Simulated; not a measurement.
# F-SiSi-F chair monolayer in a perpendicular field, part 2 of 2

Wanted: the out-of-plane response of the F-SiSi-F chair monolayer. A positive field points along +c.

Plane-wave DFT, PBE-D3(BJ), built-in PAW.

So far. Step 2 (Relaxation): The lattice constant a goes from 3.663 to 3.937 Å.

**3. Single point, field 0**

A sawtooth potential applies the field, turning back in the middle of the vacuum. With the dipole correction the typed value is the field outside the slab. The induced dipole is small, so the SCF threshold is tight.

The cell differs from the one that the last finished run ended in (c 39.200 → 21.962 Å).

Input file input.yaml:

```yaml
crystal:
  lattice:
    - [3.936794778, 0.0, 0.0]
    - [-1.968397389, 3.4093642873, 0.0]
    - [0.0, 0.0, 21.9616696783]
  atoms:
    - { symbol: F, position: [0.6666666667, 0.3333333333, 0.409804907] }
    - { symbol: Si, position: [0.6666666667, 0.3333333333, 0.48386524] }
    - { symbol: Si, position: [0.3333333333, 0.6666666667, 0.51613476] }
    - { symbol: F, position: [0.3333333333, 0.6666666667, 0.590195093] }
kpoints:
  mp_grid: { grid: [18, 18, 1] }
  band_path:
    path: [[0, 0, 0], [0.5, 0, 0], [0.33333333, 0.33333333, 0], [0, 0, 0]]
    npoints: 16
hamiltonian:
  xc: pbe
  dispersion: d3bj
scf:
  occupations: { method: fermi_dirac, width: 0.02585 }
  convergence: { dr2_threshold: 1.0e-10 }
efield:
  axis: 3
  dipole_correction: true
  ramp_position: 0.97
  ramp_width: 0.06
  amplitude: 0
output:
  dos: { projected: true, e_range: [-6, 5] }
  write_potential: true
  write_density: true
  volumetric_format: npy
  elf: true
```

On the command line:

```sh
> dft run input.yaml --threads 2 --pin off --max-ram 3072MiB --backend cpu --events-out ev --progress --plain --runs-dir out
```

Numbers of over 12 decimals in the logs are rounded to 6 here.

Output:

```text
[...]
Crystal: 4 atoms, lattice volume = 294.769 Å³
Basis set: ecut = 420 eV, 5833 PW (Γ)
Bands: 15, of which v1, the nominal top of the filled ones, is band 11 counted from 1 (10 counted from 0)
Symmetry: 6 space group operations
k-points: 37 of 324 (time reversal used)
[...]
SCF iter   1: F=—  HF=-2889.968244 eV  |F-HF|=—  |Δ(HF+E_count)|=         —  Δρ=2.10e-3  dr2=2.01e-2  ethr=1.77e-3  p=0.000 e·Å  D=4.96e-14 V/Å  ΔV_dip=-0.00 eV  dr2_dipole=4.48e-9  V_vac-E_F(+/−)=5.65/5.65 eV  ⟨swp⟩=8.3  Hψ=4275  notcnv=0
efield: sawtooth ramp at fractional position 0.9700 (set: `efield.ramp_position`, or a place that a band, a saddle search or an elastic batch's reference lends), width 0.0600; the density the first Hamiltonian is built on has a dipole p = 0.000 e·Å; the dipole correction subtracts the counter field D = 4.96e-14 V/Å, which shifts the + side's vacuum level by -0.00 eV against the − side's; the planar-averaged density in the ramp window peaks in size at 3.3e-6 e/Å³
[...]
SCF iter   2: F=—  HF=-2889.966014 eV  |F-HF|=—  |Δ(HF+E_count)|=   2.23e-3  Δρ=1.26e-3  dr2=4.42e-3  ethr=9.12e-5  p=-0.000 e·Å  D=-3.71e-5 V/Å  ΔV_dip=0.00 eV  dr2_dipole=1.79e-8  V_vac-E_F(+/−)=5.92/5.92 eV  ⟨swp⟩=2.6  Hψ=1319  notcnv=0
[...]
SCF iter   9: F=-2889.966417 eV  HF=-2889.966417 eV  |F-HF|=1.50e-11  |Δ(HF+E_count)|=   4.14e-9  Δρ=1.21e-7  dr2=4.26e-11  ethr=1.00e-12  p=-0.000 e·Å  D=-8.13e-7 V/Å  ΔV_dip=0.00 eV  dr2_dipole=3.41e-12  V_vac-E_F(+/−)=6.09/6.09 eV  ⟨swp⟩=5.7  Hψ=2110  notcnv=0
SCF 1 converged in 9 iterations: F = -2889.966417 eV  dr2 = 4.26e-11
[...]
NSCF: frozen V_eff on 49 k-points
efield: sawtooth ramp at fractional position 0.9700 (kept from the solve that this one continues, or follows in the run), width 0.0600; the density the first Hamiltonian is built on has a dipole p = -0.000 e·Å; the dipole correction subtracts the counter field D = -8.13e-7 V/Å, which shifts the + side's vacuum level by +0.00 eV against the − side's; the planar-averaged density in the ramp window peaks in size at 1.3e-6 e/Å³
[...]
SCF converged after 9 iterations
Free energy (F): -2889.966417 eV
[...]
Internal energy: -2889.966417 eV  (E = F + TS)
E sigma→0 (E₀):  -2889.966417 eV
Entropy (-TS):   -0.000000 eV (-0.000 meV/atom)
Fermi energy:    -3.720060 eV
Dipole field:    D = 0.000001 V/Å  (p = 0.000002 e·Å, saw-weighted, corrected)
Work function:   Φ+ = 6.0881 eV   Φ− = 6.0881 eV
Levels:          The Fermi level and band energies are counted from a zero that moves with the ramp; work functions are not
[...]
--- Band table (eV; the first three rows and the last of 37) ---
  k-point 0: bands = [... 7 lower, -9.0908, -9.0908, -4.0561, -4.0561, -3.4089, -0.3371, -0.3371, -0.2673]
  k-point 1: bands = [... 7 lower, -9.0919, -9.0856, -4.3613, -4.1140, -3.2483, -0.4015, -0.2085, -0.0637]
  k-point 2: bands = [... 7 lower, -9.0952, -9.0714, -4.9475, -4.2644, -3.0125, -0.5902, 0.1531, 0.4893]
  k-point 36: bands = [... 7 lower, -9.3011, -8.3283, -8.3283, -6.5832, 0.3434, 0.3434, 2.1085, 2.1920]
```

The job ended after 12 s (2 threads of Intel Xeon Platinum 8375C at 2.90GHz (Ice Lake), shared host; peak memory 0.59 GiB; 23 s of CPU time).

The column dr2 measures how far the density is from self-consistency, as an energy; F and HF (Harris–Foulkes) agree once it is small.

This step gave:

```
dipole along the normal            : 2.01e-6 e·Å
gap along the path                 : 0.6473 eV
smallest direct gap along the path : 0.6473 eV
ionisation energy, upper face      : 6.424 eV
electron affinity, upper face      : 5.777 eV
gap, the smaller of path and mesh  : 0.6473 eV
```

Running mean over a fixed 2.8 Å (it still follows the layers) of the planar mean; the ramp of the sawtooth is left out. Electron's electrostatic potential energy less the Fermi level against z:

| z (Å) | electron's electrostatic potential energy less the Fermi level (eV) |
| --- | --- |
| 3.0 | 6.09 |
| 3.5 | 6.09 |
| 4.0 | 6.09 |
| 4.5 | 6.09 |
| 5.0 | 6.09 |
| 5.5 | 6.09 |
| 6.0 | 6.09 |
| 6.5 | 6.08 |
| 7.0 | 6.00 |
| 7.5 | 5.36 |
| 8.0 | 4.32 |
| 8.5 | 3.37 |
| 9.0 | 1.53 |
| 9.5 | -1.32 |
| 10.0 | -4.14 |
| 10.5 | -5.51 |
| 11.0 | -5.66 |
| 11.5 | -5.46 |
| 12.0 | -3.98 |
| 12.5 | -1.08 |
| 13.0 | 1.72 |
| 13.5 | 3.46 |
| 14.0 | 4.40 |
| 14.5 | 5.43 |
| 15.0 | 6.01 |
| 15.5 | 6.08 |
| 16.0 | 6.09 |
| 16.5 | 6.09 |
| 17.0 | 6.09 |
| 17.5 | 6.09 |
| 18.0 | 6.09 |
| 18.5 | 6.09 |
| 19.0 | 6.09 |

The density of states has structure finer than the step of the table below, so its rows give means over 0.2 eV, whole bins alone (the curve runs from -6 to 2.3 eV). Peaks (eV: height): -5.72: 11.7, -5.53: 10.0, -5.42: 18.4, -4.29: 2.81.

The density of states by energy, zero at the Fermi level of the run, which the smearing sets inside the gap; means over each step:

| energy (eV) | density of states (states/eV a cell) |
| --- | --- |
| -5.8 | 6.03 |
| -5.6 | 7.25 |
| -5.4 | 9.75 |
| -5.2 | 4.11 |
| -5.0 | 3.26 |
| -4.8 | 0.974 |
| -4.6 | 0.169 |
| -4.4 | 0.985 |
| -4.2 | 2.04 |
| -4.0 | 1.14 |
| -3.8 | 0.852 |
| -3.6 | 0.696 |
| -3.4 | 0.567 |
| -3.2 | 0.495 |
| -3.0 | 0.416 |
| -2.8 | 0.864 |
| -2.6 | 1.01 |
| -2.4 | 1.02 |
| -2.2 | 1.03 |
| -2.0 | 1.08 |
| -1.8 | 1.20 |
| -1.6 | 1.54 |
| -1.4 | 1.47 |
| -1.2 | 0.995 |
| -1.0 | 0.784 |
| -0.8 | 0.646 |
| -0.6 | 0.556 |
| -0.4 | 0.325 |
| -0.2 | 0 |
| 0.0 | 0 |
| 0.2 | 2.6e-5 |
| 0.4 | 0.123 |
| 0.6 | 0.287 |
| 0.8 | 0.430 |
| 1.0 | 0.547 |
| 1.2 | 0.665 |
| 1.4 | 1.46 |
| 1.6 | 1.42 |
| 1.8 | 0.884 |
| 2.0 | 0.760 |
| 2.2 | 0.622 |

Projected DOS per atom over height of the atomic layer and energy from the Fermi level. Layers: F Si Si F from below.

Values in states/eV, 22 rows by 4 columns, each cell a mean:
```
0.03 0.27 0.27 0.03
0.04 0.44 0.44 0.04
0.05 0.47 0.47 0.05
0.03 0.21 0.21 0.03
0.02 0.11 0.11 0.02
0.00 0.01 0.01 0.00
0.00 0.01 0.01 0.00
0.03 0.22 0.22 0.03
0.05 0.31 0.31 0.05
0.10 0.50 0.50 0.10
0.13 0.55 0.55 0.13
0.11 0.40 0.40 0.11
0.13 0.36 0.36 0.13
0.12 0.26 0.26 0.12
0.08 0.15 0.15 0.08
0.14 0.18 0.18 0.14
0.27 0.24 0.24 0.27
0.50 0.29 0.29 0.50
0.20 0.06 0.06 0.20
1.45 0.26 0.26 1.45
3.75 0.27 0.27 3.75
2.14 0.55 0.55 2.14
```
Columns: height of the atomic layer (Å) from 9 to 13.0 (not evenly spaced); rows upwards: energy from the Fermi level (eV) from -5.96 to 2.23.

The electronic bands at the labelled points (eV, zero at the Fermi level of the run, which the smearing sets inside the gap):

| point | band 8 | band 9 | band 10 | band 11 | band 12 | band 13 | band 14 | band 15 |
| --- | --- | --- | --- | --- | --- | --- | --- | --- |
| Γ | -5.37 | -5.37 | -0.34 | -0.34 | 0.31 | 3.38 | 3.38 | 3.45 |
| halfway | -5.39 | -5.28 | -2.82 | -1.04 | 1.27 | 2.63 | 5.47 | 6.01 |
| M | -5.42 | -5.06 | -4.29 | -1.47 | 1.36 | 3.55 | 4.31 | 7.86 |
| halfway | -5.51 | -4.92 | -4.34 | -2.33 | 2.78 | 4.00 | 4.39 | 6.70 |
| K | -5.58 | -4.61 | -4.61 | -2.86 | 4.06 | 4.06 | 5.83 | 5.91 |
| halfway | -5.44 | -5.22 | -3.07 | -1.63 | 1.71 | 3.66 | 4.29 | 6.28 |
| Γ | -5.37 | -5.37 | -0.34 | -0.34 | 0.31 | 3.38 | 3.38 | 3.45 |

Electrostatic potential energy in the ca plane at fractional y = 0.333, with atoms of F and Si within 0.2 Å of it. With pseudopotentials it is smooth inside the atoms' cores, unlike the true potential.

Ten even steps from '0' (-40 eV) to '9' (2 eV), each cell a mean:
```
99999999999999999999998767889999999999999999
99999999999999999995476212588999999999999999
99999999999999999940013000278999999999999999
99999999999999999940013000278999999999999999
99999999999999999984365101578999999999999999
99999999999999999999988666789999999999999999
99999999999999999999998888888999999999999999
99999999999999999999999888788999999999999999
99999999999999999999999988788999999999999999
99999999999999999999999888888999999999999999
```
Columns run along c (16.0 Å, from fractional 0.08 to 0.81 of the cell; values clipped at the 3rd and 97th percentile), rows up along a (3.9 Å). Atoms in or near the plane, at fractional coordinates: F at (0.41, 0.67), Si at (0.48, 0.67).

Valence density in the ca plane at fractional y = 0.333, with atoms of F and Si within 0.2 Å of it. It is the smooth field of the valence electrons, not physical close to the nuclei.

Ten steps, logarithmic in the rise over the least value, from '0' (0.00 × 1e0 e/Å³) to '9' (9.59 × 1e0 e/Å³), each cell a mean:
```
00000000000000000012222233321000000000000000
00000000000000000146653333321000000000000000
00000000000000000269974212321000000000000000
00000000000000000269974212321000000000000000
00000000000000000146753333321000000000000000
00000000000000000012322233321000000000000000
00000000000000000000001223221110000000000000
00000000000000000000000122221111000000000000
00000000000000000000000122221111000000000000
00000000000000000000001123221110000000000000
```
Columns run along c (16.0 Å, from fractional 0.08 to 0.81 of the cell), rows up along a (3.9 Å). Atoms in or near the plane, at fractional coordinates: F at (0.41, 0.67), Si at (0.48, 0.67).

ELF in the ca plane at fractional y = 0.333, with atoms of F and Si within 0.2 Å of it. It is the smooth field of the valence electrons, not physical close to the nuclei.

Ten even steps from '0' (0.00) to '9' (0.90), each cell a mean:
```
00000000000000000245522599962000000000000000
00000000000000001478874368862000000000000000
00000000000000002688787233442000000000000000
00000000000000002687687233441000000000000000
00000000000000001589874257862000000000000000
00000000000000000256632589972000000000000000
00000000000000000012101589861012210000000000
00000000000000000000001367741134310000000000
00000000000000000000001367641134310000000000
00000000000000000011101589851012210000000000
```
Columns run along c (16.0 Å, from fractional 0.08 to 0.81 of the cell), rows up along a (3.9 Å). Atoms in or near the plane, at fractional coordinates: F at (0.41, 0.67), Si at (0.48, 0.67).

The gap is 0.65 eV, with the valence edge 6.42 eV and the conduction edge 5.78 eV under the upper vacuum level.

**4. Single point, field 0.1 V/Å**

Edit input.yaml of step 3 so:

```diff
@@ -26,5 +26,4 @@
   ramp_width: 0.06
-  amplitude: 0
+  amplitude: 0.1
 output:
-  dos: { projected: true, e_range: [-6, 5] }
   write_potential: true
@@ -32,2 +31 @@
   volumetric_format: npy
-  elf: true
```

Output:

```text
[...]
Crystal: 4 atoms, lattice volume = 294.769 Å³
Basis set: ecut = 420 eV, 5833 PW (Γ)
Bands: 15, of which v1, the nominal top of the filled ones, is band 11 counted from 1 (10 counted from 0)
Symmetry: 6 space group operations
k-points: 37 of 324 (time reversal used)
[...]
--- Band table (eV; the first three rows and the last of 37) ---
  k-point 0: bands = [... 7 lower, -9.0743, -9.0743, -4.0562, -4.0562, -3.4092, -0.3373, -0.3373, -0.2688]
  k-point 1: bands = [... 7 lower, -9.0760, -9.0717, -4.3614, -4.1141, -3.2487, -0.4018, -0.2086, -0.0651]
  k-point 2: bands = [... 7 lower, -9.0807, -9.0618, -4.9475, -4.2645, -3.0129, -0.5905, 0.1530, 0.4875]
  k-point 36: bands = [... 7 lower, -9.2978, -8.3458, -8.3094, -6.5831, 0.3423, 0.3439, 2.1062, 2.1936]
[key lines of the parts left out:]
SCF converged after 11 iterations
Free energy (F): -2889.967641 eV
Fermi energy:    -3.720282 eV
Dipole field:    D = 0.015035 V/Å  (p = 0.024492 e·Å, saw-weighted, corrected)
```

Run time: 12 s. Hardware: 2 threads; peak memory 0.56 GiB.

The dipole is 0.0245 e·Å, and the gap 0.647 eV.

**5. Atoms held, field -0.1 V/Å**

Edit input.yaml of step 4 so:

```diff
@@ -26,3 +26,3 @@
   ramp_width: 0.06
-  amplitude: 0.1
+  amplitude: -0.1
 output:
```

Output:

```text
[...]
Crystal: 4 atoms, lattice volume = 294.769 Å³
Basis set: ecut = 420 eV, 5833 PW (Γ)
Bands: 15, of which v1, the nominal top of the filled ones, is band 11 counted from 1 (10 counted from 0)
Symmetry: 6 space group operations
k-points: 37 of 324 (time reversal used)
[...]
--- Band table (eV; the first three rows and the last of 37) ---
  k-point 0: bands = [... 7 lower, -9.0743, -9.0743, -4.0562, -4.0562, -3.4092, -0.3373, -0.3373, -0.2688]
  k-point 1: bands = [... 7 lower, -9.0760, -9.0717, -4.3614, -4.1141, -3.2487, -0.4018, -0.2086, -0.0651]
  k-point 2: bands = [... 7 lower, -9.0807, -9.0618, -4.9475, -4.2645, -3.0129, -0.5905, 0.1530, 0.4875]
  k-point 36: bands = [... 7 lower, -9.2978, -8.3458, -8.3094, -6.5831, 0.3423, 0.3439, 2.1062, 2.1936]
[key lines of the parts left out:]
SCF converged after 11 iterations
Free energy (F): -2889.967641 eV
Fermi energy:    -3.720282 eV
Dipole field:    D = -0.015035 V/Å  (p = -0.024492 e·Å, saw-weighted, corrected)
```

The job ended after 15 s (2 threads; peak memory 0.53 GiB; 30 s of CPU time).

The dipole is -0.0245 e·Å, and the gap 0.647 eV.

**6. Response, atoms held**

This step: plane-wave DFT, PBE-D3(BJ), built-in PAW; response to a field along the normal, atoms held.

The dipoles give the slope, and the difference of two potentials shows where the field is screened.

This step gave:

```yaml
equivalent_conductor_thickness_p_eps_0ae: 3.302 Å
distance_between_the_outer_atoms: 3.962 Å
```

Dipole of the cell against applied field:

| applied field (V/Å) | dipole of the cell (e·Å) |
| --- | --- |
| -0.1000 | -0.0245 |
| 0.0000 | 2.0e-6 |
| 0.1000 | 0.0245 |

Local field over the applied field, running mean. From the potentials at -0.1 and 0.1 V/Å; running mean over 2.5 Å. Local field over applied field against z:

| z (Å) | local field over applied field |
| --- | --- |
| 4.5 | 1.000 |
| 5.0 | 1.000 |
| 5.5 | 1.000 |
| 6.0 | 0.998 |
| 6.5 | 0.993 |
| 7.0 | 0.972 |
| 7.5 | 0.913 |
| 8.0 | 0.821 |
| 8.5 | 0.714 |
| 9.0 | 0.605 |
| 9.5 | 0.462 |
| 10.0 | 0.318 |
| 10.5 | 0.251 |
| 11.0 | 0.246 |
| 11.5 | 0.253 |
| 12.0 | 0.326 |
| 12.5 | 0.474 |
| 13.0 | 0.614 |
| 13.5 | 0.722 |
| 14.0 | 0.829 |
| 14.5 | 0.919 |
| 15.0 | 0.974 |
| 15.5 | 0.994 |
| 16.0 | 0.999 |
| 16.5 | 1.000 |
| 17.0 | 1.000 |
| 17.5 | 1.000 |

Electrons, planar mean, per unit field. Induced electron density against z:

| z (Å) | induced electron density (e/Å³ per V/Å) |
| --- | --- |
| 5.0 | 1.0e-7 |
| 5.5 | 8.0e-7 |
| 6.0 | 4.0e-6 |
| 6.5 | 2.0e-5 |
| 7.0 | 9.4e-5 |
| 7.5 | 4.0e-4 |
| 8.0 | 0.00140 |
| 8.5 | 0.00273 |
| 9.0 | 0.00107 |
| 9.5 | -2.6e-5 |
| 10.0 | 0.00118 |
| 10.5 | 0.00402 |
| 11.0 | -2.4e-4 |
| 11.5 | -0.00399 |
| 12.0 | -8.8e-4 |
| 12.5 | -1.9e-4 |
| 13.0 | -0.00101 |
| 13.5 | -0.00270 |
| 14.0 | -0.00128 |
| 14.5 | -3.5e-4 |
| 15.0 | -8.4e-5 |
| 15.5 | -1.8e-5 |
| 16.0 | -3.6e-6 |
| 16.5 | -7.3e-7 |
| 17.0 | -7.5e-8 |

The smaller of the gaps on the path and on the k-mesh, counted as 0 under 0.03 eV. The gap stays at 0.647 eV for applied field from -0.1 to 0.1 V/Å.

By hand: between -0.1 and 0.1 V/Å the dipole changes by 0.04898 e·Å, a slope of 0.2449 e·Å²/V. A perfect conductor of thickness t has p = ε₀AEt, so t = 180.95 × 0.2449 / 13.422 = 3.30 Å (e/ε₀ = 180.95 V·Å, A in Å²).

The induced dipole is that of a conductor 3.30 Å thick.

**7. Outcome**

- gap without field: 0.647 eV
- ionisation energy, upper face: 6.42 eV
- electron affinity, upper face: 5.78 eV
- equivalent conductor thickness, atoms held: 3.30 Å

What this shows: The induced dipole equals that of a perfect conductor 3.30 Å thick, while the outer atoms lie 3.96 Å apart; an out-of-plane ε follows only once a thickness t is chosen, by 1 − 1/ε = 3.30 Å / t. The gap stays within 0.01 eV of 0.65 eV over the fields run, up to 0.1 V/Å in size. Semilocal functionals give gaps that are too small, and excitons are not included.

[Logs are printed without paths, hosts, clocks, repeated set-up lines and the standing remarks that a program may print on its own settings, such as how far it seeks lower states.]

[Hosts, paths, dates, database ids (printed as entryN), source tags and the programs' standing remarks are cut or masked in the printed files.]

[Maps of the electrostatic potential energy from the program leave out the sawtooth potential of an applied field or a dipole correction, so their vacuum need not be flat; planar profiles and work functions include it.]

[The density of states shown here was stored with 400 of the rows of the run's finer table, so its peaks can read low, often by over a quarter, or be missed, and its means over a window can be off by a tenth or more.]
